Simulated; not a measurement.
**KMnF3 (cubic perovskite) (Pm-3m): Hubbard U and Hund's J by constrained RPA**

How strongly is the local Coulomb interaction screened in KMnF3 (cubic perovskite) (Pm-3m)?

Main program and level: unnamed code; non-magnetic LDA, then constrained RPA, plane waves, PAW.

The structure was built from a prototype and need not be the compound's stable phase.

## (1) Starting point

It takes space group Pm-3m (No. 221, cubic). Conventional cell: a = 3.869 Å, b = 3.869 Å, c = 3.869 Å, α = 90.00°, β = 90.00°, γ = 90.00°. Nearest to K lie 12 F at 2.74 Å. Nearest to Mn lie 6 F at 1.93 Å. F has 2 Mn at 1.93 Å and 4 K at 2.74 Å nearest. Farther neighbours and most contacts between anions are not listed.

As a file:

```cif
data_structure
_symmetry_space_group_name_H-M 'P 1'
_symmetry_Int_Tables_number 1
_cell_length_a 3.8687
_cell_length_b 3.8687
_cell_length_c 3.8687
_cell_angle_alpha 90.000
_cell_angle_beta 90.000
_cell_angle_gamma 90.000
_cell_volume 57.90
loop_
_atom_site_label
_atom_site_type_symbol
_atom_site_fract_x
_atom_site_fract_y
_atom_site_fract_z
_atom_site_occupancy
K1 K 0.00000 0.00000 0.00000 1
Mn2 Mn 0.50000 0.50000 0.50000 1
F3 F 0.50000 0.50000 0.00000 1
F4 F 0.50000 0.00000 0.50000 1
F5 F 0.00000 0.50000 0.50000 1
```

The structure was relaxed with LDA. The structure type comes from a generator and need not be one that this composition takes. The structure was generated from a model, not taken from a measurement. The runs that relaxed it are not among those shown. The program's search for lower electronic states was switched off, so nothing shows that the state found is the lowest. The default PAW set here is soft_2. Its files were made with PBE.

## (2) LDA bands and orbital weights

This step: DFT, LDA, plane waves, PAW.

input.yaml reads:

```yaml
crystal:
  lattice:
    - [0.0, -3.86870287, 0.0]
    - [0.0, 0.0, 3.86870287]
    - [-3.86870287, 0.0, 0.0]
  atoms:
    - { symbol: K, position: [0.0, 0.0, 0.0] }
    - { symbol: Mn, position: [0.5, 0.5, 0.5] }
    - { symbol: F, position: [0.5, 0.5, 0.0] }
    - { symbol: F, position: [0.5, 0.0, 0.5] }
    - { symbol: F, position: [0.0, 0.5, 0.5] }
kpoints:
  mp_grid: { grid: [8, 8, 8] }
  band_path:
    path:
      - [[0.0, 0.0, 0.0], [0.0, 0.5, 0.0], [0.5, 0.5, 0.0], [0.0, 0.0, 0.0], [0.5, 0.5, 0.5], [0.0, 0.5, 0.0]]
      - [[0.5, 0.5, 0.5], [0.5, 0.5, 0.0]]
    npoints: 10
hamiltonian:
  xc: lda
scf:
  occupations: { method: gaussian, width: 0.08 }
  n_extra_bands: 19
  max_iter: 150
  lower_state_search: "off"
output:
  eigenvalues: true
  forces: true
  stress: true
  fatbands: true
  write_density: true
  write_potential: true
  elf: true
  volumetric_format: npy
```

Run with:

```bash
$ dft run input.yaml --threads 4 --pin off --max-ram 9216MiB --backend cpu --events-out ev --progress --plain --runs-dir out
```

Numbers of over 12 decimals in the logs are rounded to 6 here.

The program printed:

```text
scf.n_extra_bands = 19 over 23 filled bands (N_el = 45.0): the run solves 42 bands
Engine: dft, aarch64-unknown-linux-gnu
Pseudopotentials: kind: paw
Pseudopotential: K, paw, valence charge 9, recommended cutoff 420 eV (normal), K.paw
Pseudopotential: Mn, paw, valence charge 15, recommended cutoff 420 eV (normal), Mn.paw
Pseudopotential: F, paw, valence charge 7, recommended cutoff 420 eV (normal), F.paw
Functional definition: SPW92
  exchange = slater_x
  correlation = pw_c
Crystal: 5 atoms, lattice volume = 57.902 Å³
Basis set: ecut = 420 eV, 1141 PW (Γ)
Bands: 42, of which v1, the nominal top of the filled ones, is band 23 counted from 1 (22 counted from 0)
Symmetry: 48 space group operations
Space group: Pm-3m (ITA 221), of the structure as read, at distance tolerance 3.9e-5 Å
k-points: 35 of 512
Non-local potential: K, projectors of the file, l = 0: 3, l = 1: 2, l = 2: 2
Non-local potential: Mn, projectors of the file, l = 0: 3, l = 1: 2, l = 2: 3, l = 3: 1
Non-local potential: F, projectors of the file, l = 0: 2, l = 1: 2, l = 2: 1
PAW form: soft (Blöchl's): semilocal exchange-correlation on the pseudo side does not see the compensation charge
PAW frozen core: K, regenerated for the run's functional, and the local potential with it (the file was generated under x = pbe(κ = 0.804, μ = 0.219515), c = pbe(β = 0.066725))
PAW frozen core: Mn, regenerated for the run's functional, and the local potential with it (the file was generated under x = pbe(κ = 0.804, μ = 0.219515), c = pbe(β = 0.066725))
PAW frozen core: F, regenerated for the run's functional, and the local potential with it (the file was generated under x = pbe(κ = 0.804, μ = 0.219515), c = pbe(β = 0.066725))
PAW one-centre angular grid: K, 110 points (default); XC on 64 Gauss nodes
PAW one-centre angular grid: Mn, 590 points (default); XC on 64 Gauss nodes
PAW one-centre angular grid: F, 110 points (default); XC on 64 Gauss nodes
Initial density: superposition of atomic densities (neutral atoms: chi_scale 0, normalization atom), corrected by the library's trained network
Initial wavefunctions: pseudopotential atomic-orbital guess
Functional: x = slater, c = lda
SCF iter   1: F=—  HF=-7720.915926 eV  |F-HF|=—  |Δ(HF+E_count)|=         —  Δρ=2.25e-2  dr2=1.82e-1  ethr=1.77e-3  ⟨swp⟩=5.2  Hψ=6272  notcnv=0  defer=288
preconditioner: auto → LDOS  [metal: Δε(μ)=0.075 eV  Ē_g=21.123 eV  σ=0.080 eV  W_gap=0.41  n_scr=18 (ndim 8)  ℏωp=28.9 eV  f_vac=0.044  D(μ)=5.65/eV (n_scr^D=80)  β→1.0]
SCF iter   2: F=—  HF=-7720.895082 eV  |F-HF|=—  |Δ(HF+E_count)|=   2.08e-2  Δρ=1.93e-2  dr2=1.05e-1  ethr=4.05e-4  ⟨swp⟩=2.5  Hψ=2733  notcnv=0  defer=393
SCF iter   3: F=—  HF=-7720.857966 eV  |F-HF|=—  |Δ(HF+E_count)|=   3.71e-2  Δρ=2.89e-3  dr2=4.18e-3  ethr=2.33e-4  ⟨swp⟩=2.0  Hψ=2117  notcnv=0  defer=393
SCF iter   4: F=—  HF=-7720.857131 eV  |F-HF|=—  |Δ(HF+E_count)|=   8.35e-4  Δρ=1.56e-3  dr2=1.39e-3  ethr=9.29e-6  ⟨swp⟩=2.5  Hψ=1709  notcnv=0  defer=393
SCF iter   5: F=—  HF=-7720.856871 eV  |F-HF|=—  |Δ(HF+E_count)|=   2.60e-4  Δρ=7.93e-4  dr2=3.75e-4  ethr=3.09e-6  ⟨swp⟩=1.8  Hψ=1166  notcnv=0  defer=393
SCF iter   6: F=—  HF=-7720.856782 eV  |F-HF|=—  |Δ(HF+E_count)|=   8.93e-5  Δρ=1.82e-4  dr2=1.62e-5  ethr=8.34e-7  ⟨swp⟩=2.0  Hψ=1545  notcnv=0  defer=393
SCF iter   7: F=—  HF=-7720.856774 eV  |F-HF|=—  |Δ(HF+E_count)|=   7.23e-6  Δρ=3.39e-5  dr2=4.02e-7  ethr=3.59e-8  ⟨swp⟩=2.1  Hψ=1692  notcnv=0  defer=393
SCF iter   8: F=-7720.856774 eV  HF=-7720.856775 eV  |F-HF|=9.31e-9  |Δ(HF+E_count)|=   4.43e-8  Δρ=7.12e-6  dr2=1.61e-8  ethr=2.22e-10  ⟨swp⟩=14.8  Hψ=10765  notcnv=0
SCF 1 converged in 8 iterations: F = -7720.856774 eV  dr2 = 1.61e-8
  greatest PAW one-centre occupation: 1.002 electrons in one spin orbital (limit 2), on the Mn atom at site 1 (counted from 0), in its partial waves of l = 1
NSCF: frozen V_eff on 62 k-points
SCF converged after 8 iterations
Free energy (F): -7720.856774 eV
Harris-Foulkes:  -7720.856775 eV  (|F-HF|=9.31e-9)
Internal energy: -7720.838569 eV  (E = F + TS)
E sigma→0 (E₀):  -7720.847672 eV
Entropy (-TS):   -0.018206 eV (-3.641 meV/atom)
Fermi energy:    10.396928 eV
--- Per-component energies (eV) ---
  E_band       = -417.650667
  E_kinetic    = 1180.295604
  E_local      = -4514.866430  (includes V_loc(G=0)·N_el)
  E_nonlocal   = 495.138684
  E_hartree    = 1784.530072
  E_xc         = -480.237858
  E_vxc        = -612.217504  (∫ρ·V_xc dr)
  E_paw        = -2550.746799  (= ΣΔE_a)
  E_vpaw       = -535.067660  (= ΣTr[D̂ρ^β])
  E_aug_tail   = 0.005986  (compensation charges beyond the density's cutoff)
  E_ewald      = -3635.939036
  E_core_change = 0.981208  (= ΣΔE_core)
  E_smearing   = -0.018206  (= −TS)
  E_closure    = -0.000000  (closes the sum)
  Σ components = -7720.856774   (vs F -7720.856774, Δ=0.00e0)
--- Forces (eV/Å), atoms counted from 1 ---
  atom   1  K      0.00000000     0.00000000    -0.00000000
  atom   2  Mn    -0.00000000     0.00000000     0.00000000
  atom   3  F     -0.00000000    -0.00000000     0.00000000
  atom   4  F     -0.00000000     0.00000000    -0.00000000
  atom   5  F     -0.00000000     0.00000000     0.00000000
  max |Σ_I F_I| component: 1.24e-28 eV/Å
--- Stress (GPa, compression-positive) ---
       -0.121218      -0.000000       0.000000
       -0.000000      -0.121218       0.000000
        0.000000       0.000000      -0.121218
  P = ⅓ Tr σ = -0.1212 GPa (-1.212 kbar)
--- Band table (eV; the first three rows and the last of 35) ---
  k-point 0: bands = [... 19 lower, 4.0108, 9.3185, 9.3185, 9.3185, 10.3248, 10.3248, 12.4916, 14.7240, ... 15 higher]
  k-point 1: bands = [... 19 lower, 3.9621, 9.3284, 9.4486, 9.4486, 10.3268, 10.5540, 12.7904, 14.8798, ... 15 higher]
  k-point 2: bands = [... 19 lower, 3.8655, 9.3525, 9.7546, 9.7546, 10.3311, 11.0116, 13.5961, 15.2685, ... 15 higher]
  k-point 34: bands = [... 19 lower, 4.4018, 10.6896, 10.6896, 10.6896, 12.7836, 12.7836, 15.4183, 15.4183, ... 15 higher]
```

The job ended after 2.5 s (4 threads of Arm Neoverse V2, shared host; peak memory 0.4 GiB).

Numbers from this step:

```
pressure : -0.1212 GPa
```

Electronic bands along the path, in eV, zero at the Fermi level:

```
    point  band 20  band 21  band 22  band 23  band 24  band 25  band 26  band 27
        Γ    -6.39    -1.08    -1.08    -1.08    -0.07    -0.07     2.09     4.33
  halfway    -6.53    -1.04    -0.64    -0.64    -0.07     0.61     3.20     4.87
        X    -6.64    -1.01    -0.22    -0.22    -0.06     1.12     4.71     5.46
  halfway    -6.33    -0.61    -0.22     0.01     0.31     1.70     5.44     5.81
        M    -6.02    -0.22    -0.22     0.27     0.43     2.39     5.70     6.25
  halfway    -6.42    -0.63    -0.62    -0.33     0.24     1.14     4.02     5.36
        Γ    -6.39    -1.08    -1.08    -1.08    -0.07    -0.07     2.09     4.33
  halfway    -6.37    -0.34    -0.31    -0.31     1.13     1.13     4.52     5.93
        R    -6.00     0.29     0.29     0.29     2.39     2.39     5.02     5.02
  halfway    -6.27    -0.31     0.00     0.03     1.12     1.85     5.68     5.68
        X    -6.64    -1.01    -0.22    -0.22    -0.06     1.12     4.71     5.46
jump to R    -6.00     0.29     0.29     0.29     2.39     2.39     5.02     5.02
  halfway    -6.01     0.02     0.02     0.28     1.43     2.39     5.38     5.88
        M    -6.02    -0.22    -0.22     0.27     0.43     2.39     5.70     6.25
```

Of the projections kept (Mn 3d, F 2p), the largest for each band there; the rest of the weight can lie on other orbitals:

```
point    band 20     band 21     band 22     band 23     band 24     band 25    band 26    band 27
    Γ  F 2p 0.98  Mn 3d 0.98  Mn 3d 0.98  Mn 3d 0.98  Mn 3d 0.94  Mn 3d 0.94          -          -
    X  F 2p 0.99  Mn 3d 0.99  Mn 3d 0.91  Mn 3d 0.91  Mn 3d 0.94  Mn 3d 0.78  F 2p 0.08  F 2p 0.01
    M  F 2p 1.00  Mn 3d 0.90  Mn 3d 0.90  Mn 3d 0.88  Mn 3d 0.87  Mn 3d 0.73  F 2p 0.07  F 2p 0.02
    Γ  F 2p 0.98  Mn 3d 0.98  Mn 3d 0.98  Mn 3d 0.98  Mn 3d 0.94  Mn 3d 0.94          -          -
    R  F 2p 1.00  Mn 3d 0.88  Mn 3d 0.88  Mn 3d 0.88  Mn 3d 0.73  Mn 3d 0.73          -          -
    X  F 2p 0.99  Mn 3d 0.99  Mn 3d 0.91  Mn 3d 0.91  Mn 3d 0.94  Mn 3d 0.78  F 2p 0.08  F 2p 0.01
```

ELF in the ac plane at fractional y = 0.500, with atoms of Mn and F within 0.2 Å of it. It is the smooth field of the valence electrons, not physical close to the nuclei.

Ten even steps from '0' (0.01) to '9' (0.89), each cell a mean:
```
00037876886200
00014788873100
21001345421012
75200110110136
88511333321278
78721588731488
57831599830586
78831589831487
88621455531378
76311111110147
42101233210013
00013688752000
00026887885100
00047875787200
```
Columns run along a (3.9 Å), rows up along c (3.9 Å). Atoms in or near the plane, at fractional coordinates: Mn at (0.50, 0.50), F at (0.50, 0.00), F at (0.00, 0.50).

Electrostatic potential energy in the ac plane at fractional y = 0.500, with atoms of Mn and F within 0.2 Å of it. With pseudopotentials it is smooth inside the atoms' cores, unlike the true potential.

Ten even steps from '_' (-44 eV) to '@' (12 eV), each cell a mean:
```
@@@@@@@@@@==....::**@@@@@@@@
@@@@@@@@@@##==--++%%@@@@@@@@
@@@@@@@@@@@@%%##%%@@@@@@@@@@
@@@@@@@@@@%%****##%%@@@@@@@@
++##@@@@%%++--::--**%%@@%%**
..::**%%**::______--##%%++::
__..++%%++..______::**##--..
..::**%%++..______--**%%==..
==++%%@@##==....::++%%@@##==
@@@@@@@@%%##++++**%%@@@@@@@@
@@@@@@@@@@@@%%%%%%@@@@@@@@@@
@@@@@@@@@@%%**++**@@@@@@@@@@
@@@@@@@@@@++::..::##@@@@@@@@
@@@@@@@@@@==..__..++@@@@@@@@
```
Columns run along a (3.9 Å; values clipped at the 3rd and 97th percentile), rows up along c (3.9 Å). Atoms in or near the plane, at fractional coordinates: Mn at (0.50, 0.50), F at (0.50, 0.00), F at (0.00, 0.50).

[end of part 1 of 2]

[Paths, hosts, dates, memory and timing lines, banners, echoed tables and standing remarks are left out of the program output.]

[Logs are printed without paths, hosts, clocks, repeated set-up lines and the standing remarks that a program may print on its own settings, such as how far it seeks lower states.]

[Runs of the session that timed out or met a known fault of the program may be left out.]

[Hosts, paths, dates, database ids (printed as entryN), source tags and the programs' standing remarks are cut or masked in the printed files.]
